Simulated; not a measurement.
**Scatterers in a linear Cd chain**

Aim: how strongly do single defects scatter electrons in this chain?

Main program and level: unnamed code; DFT PBE, plane waves, PAW; relaxation of a chain's period, in the first sound run; inputs show where later runs differ.

### 1. The starting structure

The cell holds 1 atom: 1 Cd. Its edges and angles: a = 7.500 Å, b = 7.500 Å, c = 2.678 Å, α = 90.0°, β = 90.0°, γ = 90.0°. Vacuum lies along a and b. The structure's axis is c.

### 2. Relaxing the period

Band widths follow the bond lengths, so the chain is relaxed first. The atoms and the third cell vector are free; the box across stays fixed as vacuum. Moments are seeded so that a magnetic state can form if it lies lower. A Fermi-Dirac smearing is set since the result may be a metal. The pressure printed is a third of the stress's trace over the whole box, vacuum included; only the stress along the axis is relaxed.

Input file input.yaml:

```yaml
crystal:
  lattice:
    - [7.5, 0.0, 0.0]
    - [0.0, 7.5, 0.0]
    - [0.0, 0.0, 2.6784]
  atoms:
    - { symbol: Cd, position: [0.5, 0.5, 0.0], spin: 0.5 }
magnetization:
  spin_polarized: true
kpoints:
  mp_grid: { grid: [1, 1, 30] }
scf:
  occupations: { method: fermi_dirac, width: 0.05 }
hamiltonian:
  xc: pbe
relax:
  cell: { fix: [a, b, alpha, beta, gamma] }
  max_steps: 60
```

Launch:

```bash
$ dft run input.yaml --threads 4 --pin off --max-ram 8192MiB --backend cpu --events-out ev --progress --plain --runs-dir out
```

Numbers of over 12 decimals in the logs are rounded to 6 here.

Output:

```text
Engine: dft, x86_64-unknown-linux-gnu
Pseudopotentials: kind: paw
Pseudopotential: Cd, paw, valence charge 20, recommended cutoff 420 eV (normal), Cd.paw
Functional definition: PBE
  parameter kappa = 0.804
  parameter beta = 0.066725
  exchange = pbe_x(kappa = kappa, mu = beta*pi^2/3)
  correlation = pbe_c(beta = beta)
Crystal: 1 atoms, lattice volume = 150.660 Å³
Basis set: ecut = 420 eV, 3009 PW (Γ), exchange–correlation on 108×108×36 points (8 copies of the dense FFT grid, shifted against one another)
Bands: 15, of which v1, the nominal top of the filled ones, is band 10 counted from 1 (9 counted from 0)
Symmetry: 16 space group operations
Space group: P4/mmm (ITA 123), of the structure as read, at distance tolerance 5.3e-5 Å
Magnetic group: BNS 123.339 (UNI 999), of the structure as read, at distance tolerance 5.3e-5 Å
k-points: 16 of 30
Non-local potential: Cd, projectors of the file, l = 0: 3, l = 1: 2, l = 2: 2, l = 3: 1
PAW form: soft (Blöchl's): semilocal exchange-correlation on the pseudo side does not see the compensation charge
PAW one-centre angular grid: Cd, 590 points (default); XC on 64 Gauss nodes
Initial density: superposition of atomic densities (neutral atoms: chi_scale 0, normalization atom)
Starting moments: Σ|m| = 0.5 μB on 1 of 1 site
Initial wavefunctions: pseudopotential atomic-orbital guess
Functional: x = pbe(κ = 0.804, μ = 0.219515), c = pbe(β = 0.066725)
iter 1 solved again at ethr=7.98e-4 eV; its pass at ethr=3.10e-3 eV (dr2=1.60e-1 eV) is discarded
SCF iter   1: F=—  HF=-8253.702352 eV  |F-HF|=—  |Δ(HF+E_count)|=         —  Δρ=1.49e-2 (↑1.49e-2 ↓1.11e-2)  dr2=1.66e-1  dr2_m=2.10e-1  M=0.028 μB ∫|m|=0.032 μB  β_m=0.30  ethr=7.98e-4  ⟨swp⟩=1.0  Hψ=3226  notcnv=0
preconditioner: auto → LDOS  [metal: Δε(μ)=0.112 eV  Ē_g=11.846 eV  σ=0.050 eV  W_gap=0.44  n_scr=20 (ndim 8)  ℏωp=10.5 eV  f_vac=0.711  D(μ)=0.66/eV (n_scr^D=4)]
spin=Collinear: LDOS preconditioning applied to the charge; magnetization (m = ρ↑ − ρ↓) channel mixes plain (no charge-response kernel on spin).
SCF iter   2: F=—  HF=-8253.701095 eV  |F-HF|=—  |Δ(HF+E_count)|=   1.26e-3  Δρ=9.73e-3 (↑9.73e-3 ↓8.83e-3)  dr2=7.64e-2  dr2_m=1.07e-1  M=0.026 μB ∫|m|=0.028 μB  β_m=0.30  ethr=7.98e-4  ⟨swp⟩=2.0  Hψ=602  notcnv=0
SCF iter   3: F=—  HF=-8253.699322 eV  |F-HF|=—  |Δ(HF+E_count)|=   1.77e-3  Δρ=6.99e-3 (↑5.76e-3 ↓6.99e-3)  dr2=1.04e-2  dr2_m=5.48e-2  M=0.025 μB ∫|m|=0.025 μB  β_m=0.30  ethr=3.82e-4  ⟨swp⟩=2.4  Hψ=919  notcnv=0  defer=7
SCF iter   4: F=—  HF=-8253.705308 eV  |F-HF|=—  |Δ(HF+E_count)|=   5.99e-3  Δρ=4.66e-3 (↑4.66e-3 ↓4.40e-3)  dr2=1.96e-3  dr2_m=2.80e-2  M=0.020 μB ∫|m|=0.021 μB  β_m=0.30  ethr=5.18e-5  ⟨swp⟩=2.5  Hψ=909  notcnv=0  defer=13
SCF iter   5: F=—  HF=-8253.708946 eV  |F-HF|=—  |Δ(HF+E_count)|=   3.64e-3  Δρ=3.27e-3 (↑3.20e-3 ↓3.27e-3)  dr2=5.83e-4  dr2_m=1.44e-2  M=0.016 μB ∫|m|=0.017 μB  β_m=0.30  ethr=9.80e-6  ⟨swp⟩=2.0  Hψ=726  notcnv=0  defer=13
SCF iter   6: F=—  HF=-8253.710386 eV  |F-HF|=—  |Δ(HF+E_count)|=   1.44e-3  Δρ=2.31e-3 (↑2.31e-3 ↓2.31e-3)  dr2=6.10e-5  dr2_m=7.36e-3  M=0.014 μB ∫|m|=0.014 μB  β_m=0.30  ethr=2.91e-6  ⟨swp⟩=2.3  Hψ=791  notcnv=0  defer=13
SCF iter   7: F=—  HF=-8253.711090 eV  |F-HF|=—  |Δ(HF+E_count)|=   7.04e-4  Δρ=1.65e-3 (↑1.65e-3 ↓1.65e-3)  dr2=3.61e-6  dr2_m=3.77e-3  M=0.011 μB ∫|m|=0.011 μB  β_m=0.30  ethr=3.05e-7  ⟨swp⟩=2.0  Hψ=788  notcnv=0  defer=13
Mixer restart at iter 7: flushing history
spin-set hold released at iteration 7 (site moments contracting): the magnetisation degrees of freedom join the quasi-Newton model from the next iteration; the mixer history was flushed
SCF iter   8: F=—  HF=-8253.711442 eV  |F-HF|=—  |Δ(HF+E_count)|=   3.51e-4  Δρ=1.18e-3 (↑1.18e-3 ↓1.18e-3)  dr2=2.18e-6  dr2_m=1.93e-3  M=0.010 μB ∫|m|=0.010 μB  β_m=0.65  ethr=1.80e-8  ⟨swp⟩=2.3  Hψ=759  notcnv=0  defer=13
SCF iter   9: F=—  HF=-8253.711819 eV  |F-HF|=—  |Δ(HF+E_count)|=   3.78e-4  Δρ=1.84e-5 (↑1.84e-5 ↓1.81e-5)  dr2=6.78e-8  dr2_m=4.46e-7  M=0.004 μB ∫|m|=0.004 μB  β_m=0.82  ethr=1.09e-8  ⟨swp⟩=3.3  Hψ=1005  notcnv=0  defer=13
SCF iter  10: F=—  HF=-8253.711801 eV  |F-HF|=—  |Δ(HF+E_count)|=   1.88e-5  Δρ=1.15e-5 (↑1.15e-5 ↓1.08e-5)  dr2=2.01e-8  dr2_m=1.68e-7  M=0.002 μB ∫|m|=0.002 μB  β_m=0.91  ethr=3.39e-10  ⟨swp⟩=4.3  Hψ=1420  notcnv=0
SCF iter  11: F=—  HF=-8253.711802 eV  |F-HF|=—  |Δ(HF+E_count)|=   1.47e-6  Δρ=8.93e-6 (↑6.80e-6 ↓8.93e-6)  dr2=1.17e-7  dr2_m=4.99e-8  M=0.001 μB ∫|m|=0.001 μB  β_m=0.81  ethr=1.01e-10  ⟨swp⟩=4.0  Hψ=1417  notcnv=0
SCF iter  12: F=—  HF=-8253.711803 eV  |F-HF|=—  |Δ(HF+E_count)|=   4.10e-7  Δρ=3.34e-6 (↑3.34e-6 ↓2.71e-6)  dr2=3.49e-9  dr2_m=1.17e-8  M=0.001 μB ∫|m|=0.001 μB  β_m=0.86  ethr=1.01e-10  ⟨swp⟩=1.7  Hψ=1534  notcnv=0
SCF iter  13: F=—  HF=-8253.711803 eV  |F-HF|=—  |Δ(HF+E_count)|=   1.20e-7  Δρ=8.12e-7 (↑8.12e-7 ↓6.43e-7)  dr2=2.19e-10  dr2_m=6.70e-10  M=0.000 μB ∫|m|=0.000 μB  β_m=0.90  ethr=1.75e-11  ⟨swp⟩=4.0  Hψ=1210  notcnv=0
SCF iter  14: F=-8253.711803 eV  HF=-8253.711803 eV  |F-HF|=6.73e-11  |Δ(HF+E_count)|=   7.37e-9  Δρ=1.11e-7 (↑1.11e-7 ↓9.16e-8)  dr2=1.24e-11  dr2_m=1.21e-11  M=0.000 μB ∫|m|=0.000 μB  ethr=1.10e-12  ⟨swp⟩=3.0  Hψ=1123  notcnv=0
WARN: the starting moments were not kept: the SCF closed with an absolute magnetisation of 2.1e-5 μB, where they sum to 0.5 μB in size (1 site). That is at most 0.1 of that sum. Measured as dr2_m measures the in/out step, that magnetisation stands 2.1e-11 eV from none, at or under the dr2_threshold of 1.0e-7 eV: it is no larger than a step whose dr2_m would equal this threshold. The system may hold no moment; this SC [...]
SCF 1 converged in 14 iterations: F = -8253.711803 eV  dr2 = 1.24e-11
  greatest PAW one-centre occupation: 1.000 electrons in one spin orbital (limit 2), on the Cd atom at site 0 (counted from 0), in its partial waves of l = 0
relax step   1: F+E_penalty+E_count = -8253.71180265 eV  Δ(F+E_penalty+E_count) = +0.000e0 eV  max|allowed force component| = 0.000e0 eV/Å  Δτ_max = 0.0000 Å  P = +0.725 GPa  Ω = 150.660 Å³  fix = [a, b, alpha, beta, gamma]  reactions: a -0.113, b -0.113 GPa  (14 SCF iters, dr2 threshold 1.00e-7 eV, accepted)
Crystal: 1 atoms, lattice volume = 156.965 Å³
Basis set: ecut = 420 eV, 3129 PW (Γ), exchange–correlation on 108×108×36 points (8 copies of the dense FFT grid, shifted against one another)
Initial density: handed on by an earlier stage of this run
Starting moments: Σ|m| = 0.5 μB on 1 of 1 site; this step starts from the density that it was given
Initial wavefunctions: those handed on with the density
[...]
relax step   5: F+E_penalty+E_count = -8253.82057499 eV  Δ(F+E_penalty+E_count) = -1.236e-2 eV  max|allowed force component| = 0.000e0 eV/Å  Δτ_max = 0.0000 Å  P = -0.077 GPa  Ω = 173.786 Å³  energy of the carried Pulay correction = -1.282e-3 eV  fix = [a, b, alpha, beta, gamma]  reactions: a -0.162, b -0.162 GPa  (7 SCF iters, dr2 threshold 1.00e-7 eV, accepted)
relax step   6: F+E_penalty+E_count = -8253.82059413 eV  Δ(F+E_penalty+E_count) = -1.914e-5 eV  max|allowed force component| = 0.000e0 eV/Å  Δτ_max = 0.0000 Å  P = -0.138 GPa  Ω = 176.373 Å³  energy of the carried Pulay correction = -1.411e-3 eV  fix = [a, b, alpha, beta, gamma]  reactions: a -0.169, b -0.169 GPa  (7 SCF iters, dr2 threshold 2.16e-8 eV, accepted)
relax step   7: F+E_penalty+E_count = -8253.82092017 eV  Δ(F+E_penalty+E_count) = -3.260e-4 eV  max|allowed force component| = 0.000e0 eV/Å  Δτ_max = 0.0000 Å  P = -0.112 GPa  Ω = 175.291 Å³  energy of the carried Pulay correction = -1.357e-3 eV  fix = [a, b, alpha, beta, gamma]  reactions: a -0.166, b -0.166 GPa  (6 SCF iters, dr2 threshold 1.48e-8 eV, accepted)
relax step   8: F+E_penalty+E_count = -8253.82720283 eV  Δ(F+E_penalty+E_count) = -6.283e-3 eV  max|allowed force component| = 0.000e0 eV/Å  Δτ_max = 0.0000 Å  P = -0.040 GPa  Ω = 175.291 Å³  fix = [a, b, alpha, beta, gamma]  reactions: a -0.153, b -0.153 GPa  stress off target by 1.87e-1 GPa on what of the cell is left free  SCF on the basis re-selected at this cell (its energy is not comparable with the rows above)  (7 SCF iters)
relax step   9: F+E_penalty+E_count = -8253.82962528 eV  Δ(F+E_penalty+E_count) = -2.422e-3 eV  max|allowed force component| = 0.000e0 eV/Å  Δτ_max = 0.0000 Å  P = -0.065 GPa  Ω = 178.077 Å³  energy of the carried Pulay correction = -1.304e-4 eV  fix = [a, b, alpha, beta, gamma]  reactions: a -0.153, b -0.153 GPa  (7 SCF iters, dr2 threshold 8.76e-8 eV, accepted)
relax step  10: F+E_penalty+E_count = -8253.83106098 eV  Δ(F+E_penalty+E_count) = -1.436e-3 eV  max|allowed force component| = 0.000e0 eV/Å  Δτ_max = 0.0000 Å  P = -0.092 GPa  Ω = 182.000 Å³  energy of the carried Pulay correction = -3.083e-4 eV  fix = [a, b, alpha, beta, gamma]  reactions: a -0.152, b -0.152 GPa  (7 SCF iters, dr2 threshold 3.00e-8 eV, accepted)
relax step  11: F+E_penalty+E_count = -8253.83113019 eV  Δ(F+E_penalty+E_count) = -6.921e-5 eV  max|allowed force component| = 0.000e0 eV/Å  Δτ_max = 0.0000 Å  P = -0.099 GPa  Ω = 183.273 Å³  energy of the carried Pulay correction = -3.647e-4 eV  fix = [a, b, alpha, beta, gamma]  reactions: a -0.152, b -0.152 GPa  (7 SCF iters, accepted)
iter 1 solved again at ethr=9.67e-8 eV; its pass at ethr=3.10e-3 eV (dr2=1.93e-5 eV) is discarded
SCF iter   1: F=—  HF=-8253.831451 eV  |F-HF|=—  |Δ(HF+E_count)|=         —  Δρ=2.20e-5 (↑2.20e-5 ↓2.20e-5)  dr2=6.31e-7  dr2_m=7.88e-14  M=-0.000 μB ∫|m|=0.000 μB  β_m=0.30  ethr=9.67e-8  ⟨swp⟩=3.0  Hψ=3826  notcnv=0
preconditioner: auto → Resta (q_TF=auto, 1.886 Å⁻¹)  ε∞=1.7  [insulator: Δε(μ)=0.993 eV  Ē_g=11.160 eV  σ=0.050 eV  W_gap=1.00  n_scr=20 (ndim 8)  ℏωp=9.5 eV  f_vac=0.720  D(μ)=0.00/eV (n_scr^D=0)  ε∞_Penn≈1.7  vacuum switching on, ρ_ref=9.0e-3 e/Å³]
spin=Collinear: Resta preconditioning applied to the charge; magnetization (m = ρ↑ − ρ↓) channel mixes plain (no charge-response kernel on spin).
SCF iter   2: F=—  HF=-8253.831436 eV  |F-HF|=—  |Δ(HF+E_count)|=   1.46e-5  Δρ=1.45e-5 (↑1.45e-5 ↓1.45e-5)  dr2=2.56e-7  dr2_m=5.23e-14  M=-0.000 μB ∫|m|=0.000 μB  β_m=0.52  ethr=3.16e-9  ⟨swp⟩=2.4  Hψ=713  notcnv=0
SCF iter   3: F=—  HF=-8253.831439 eV  |F-HF|=—  |Δ(HF+E_count)|=   2.48e-6  Δρ=3.17e-6 (↑3.17e-6 ↓3.17e-6)  dr2=1.12e-8  dr2_m=8.70e-15  M=-0.000 μB ∫|m|=0.000 μB  β_m=0.55  ethr=1.28e-9  ⟨swp⟩=2.5  Hψ=732  notcnv=0
SCF iter   4: F=—  HF=-8253.831439 eV  |F-HF|=—  |Δ(HF+E_count)|=   3.59e-7  Δρ=4.04e-7 (↑4.04e-7 ↓4.03e-7)  dr2=3.44e-10  dr2_m=2.17e-15  M=-0.000 μB ∫|m|=0.000 μB  β_m=0.78  ethr=5.60e-11  ⟨swp⟩=2.7  Hψ=829  notcnv=0
SCF iter   5: F=-8253.831439 eV  HF=-8253.831439 eV  |F-HF|=6.91e-11  |Δ(HF+E_count)|=   2.96e-7  Δρ=1.93e-8 (↑1.93e-8 ↓1.90e-8)  dr2=2.84e-12  dr2_m=2.50e-16  M=0.000 μB ∫|m|=0.000 μB  ethr=1.00e-12  ⟨swp⟩=3.7  Hψ=1971  notcnv=0
the starting moments were not kept: the SCF closed with an absolute magnetisation of 5.0e-9 μB, where they sum to 0.5 μB in size (1 site). That is at most 0.1 of that sum. Measured as dr2_m measures the in/out step, that magnetisation stands 5.6e-18 eV from none, at or under the dr2_threshold of 1.0e-11 eV: it is no larger than a step whose dr2_m would equal this threshold.
SCF 12 converged in 5 iterations: F = -8253.831439 eV  dr2 = 2.84e-12
relax step  12: F+E_penalty+E_count = -8253.83143947 eV  Δ(F+E_penalty+E_count) = -3.093e-4 eV  max|allowed force component| = 0.000e0 eV/Å  Δτ_max = 0.0000 Å  P = -0.101 GPa  Ω = 183.273 Å³  fix = [a, b, alpha, beta, gamma]  reactions: a -0.152, b -0.152 GPa  stress off target by 2.82e-3 GPa on what of the cell is left free  SCF on the basis re-selected at this cell (its energy is not comparable with the rows above)  (5 SCF iters)
basis re-selected at this cell: Δ(F+E_penalty+E_count) = -3.093e-4 eV, ΔP = -0.001 GPa vs the last step (what re-selecting the basis moved, of the pressure what is left beyond the Pulay correction that the steps carried, after the strain that the cell walked since its last selection, with what the two solves' SCF thresholds leave and, on support functions, any second-order correction that the steps lacked; it is no measure of the basis error at this ecutwfc). This SCF's stress stands 2.82e-3 GPa from its target on what of the cell is left free (relax.cell.stress_tol is 5.00e-2 GPa) and its largest allowed force component is 0.00e0 eV/Å (relax.f_tol is 1.00e-2 eV/Å): [rest of the remark cut]
SCF converged after 5 iterations
Magnetization: 0.0000 μB (10.0000 up, 10.0000 down)
Absolute magnetization: 0.0000 μB (∫|ρ↑−ρ↓|, with the PAW one-centre terms)
Spin contamination: 0.0000 ħ² per cell (⟨S²⟩ above its minimum at these occupations)
Per-site moments (μB) at R_I (Å): [(4.143348884882495e-10, 1.343999)]
Free energy (F): -8253.831439 eV
Harris-Foulkes:  -8253.831439 eV  (|F-HF|=6.91e-11)
Internal energy: -8253.831436 eV  (E = F + TS)
E sigma→0 (E₀):  -8253.831438 eV
Entropy (-TS):   -0.000004 eV (-0.004 meV/atom)
Fermi energy:    -0.993980 eV
--- Per-component energies (eV) ---
  E_band       = -700.195717
  E_kinetic    = 505.116093
  E_local      = -6491.842930  (includes V_loc(G=0)·N_el)
  E_nonlocal   = 31.758542
  E_hartree    = 3007.479305
  E_xc         = -175.516512
  E_vxc        = -219.748124  (∫ρ·V_xc dr)
  E_paw        = -4082.991421  (= ΣΔE_a)
  E_vpaw       = -540.437790  (= ΣTr[D̂ρ^β])
  E_aug_tail   = 0.000014  (compensation charges beyond the density's cutoff)
  E_ewald      = -1047.834527
  E_smearing   = -0.000004  (= −TS)
  E_closure    = 0.000000  (closes the sum)
  Σ components = -8253.831439   (vs F -8253.831439, Δ=0.00e0)
--- Forces (eV/Å), atoms counted from 1 ---
  atom   1  Cd     0.00000000     0.00000000     0.00000000
  max |Σ_I F_I| component: 2.27e-28 eV/Å
--- Stress (GPa, compression-positive) ---
       -0.152394       0.000000       0.000000
        0.000000      -0.152394       0.000000
        0.000000       0.000000       0.002823
  P = ⅓ Tr σ = -0.1007 GPa (-1.007 kbar)
--- Relaxed structure (10 steps of the walk, 10 accepted, 2 SCFs on fresh bases) ---
  F+E_penalty+E_count = -8253.83143947 eV   max|allowed force component| = 0.000e0 eV/Å   (the final SCF, on the basis selected at the relaxed cell)
  cell:  # Å, volume = 183.2726 Å³
    - [7.5, 0.0, 0.0]
    - [0.0, 7.5, 0.0]
    - [0.0, 0.0, 3.258179]
  atoms:
    - { symbol: Cd, position: [0.5, 0.5, 0.0] }
```

Run time: 12 s. Hardware: 4 threads of Intel Xeon Platinum 8488C (Sapphire Rapids), shared host; peak memory 0.5 GiB; 38 s of CPU time.

Step by step:

| step | energy less that of the first step (eV) | largest force component (eV/Å) | pressure (GPa) | volume (Å³) |
| --- | --- | --- | --- | --- |
| 1 | 0.0000 | 0.0000 | 0.72 | 150.66 |
| 2 | -0.0657 | 0.0000 | 0.26 | 156.96 |
| 3 | -0.0871 | 0.0000 | 0.03 | 161.98 |
| 4 | -0.0964 | 0.0000 | 0.02 | 166.44 |
| 5 | -0.1088 | 0.0000 | -0.08 | 173.79 |
| 6 | -0.1088 | 0.0000 | -0.14 | 176.37 |
| 7 | -0.1091 | 0.0000 | -0.11 | 175.29 |
| 8* | -0.1154 | 0.0000 | -0.04 | 175.29 |
| 9 | -0.1178 | 0.0000 | -0.07 | 178.08 |
| 10 | -0.1193 | 0.0000 | -0.09 | 182.00 |
| 11 | -0.1193 | 0.0000 | -0.10 | 183.27 |
| 12* | -0.1196 | 0.0000 | -0.10 | 183.27 |

Relaxation steps marked * repeat the geometry before them on a plane-wave basis chosen anew for their cell, so energy and pressure can jump there.

| cell as run | before | after | change |
| --- | --- | --- | --- |
| c (Å) | 2.678 | 3.258 | +21.6 % |

Final coordinates:

```
Cd
1.0
     7.50000    0.00000    0.00000
     0.00000    7.50000    0.00000
     0.00000    0.00000    3.25818
Cd
1
Direct
  0.50000 0.50000 0.00000
```

This step gave:

- cell length along the wire: 3.258 Å

The cell's length comes to 3.258 Å with no moment. That is +22 % against the start, more than a small adjustment.

The cell grew by 21.6 % in its periodic edges.

(Part 1 of 5 ends here.)

[Logs are printed without paths, hosts, clocks, repeated set-up lines and the standing remarks that a program may print on its own settings, such as how far it seeks lower states.]

[Hosts, paths, dates, database ids (printed as entryN), source tags and the programs' standing remarks are cut or masked in the printed files.]
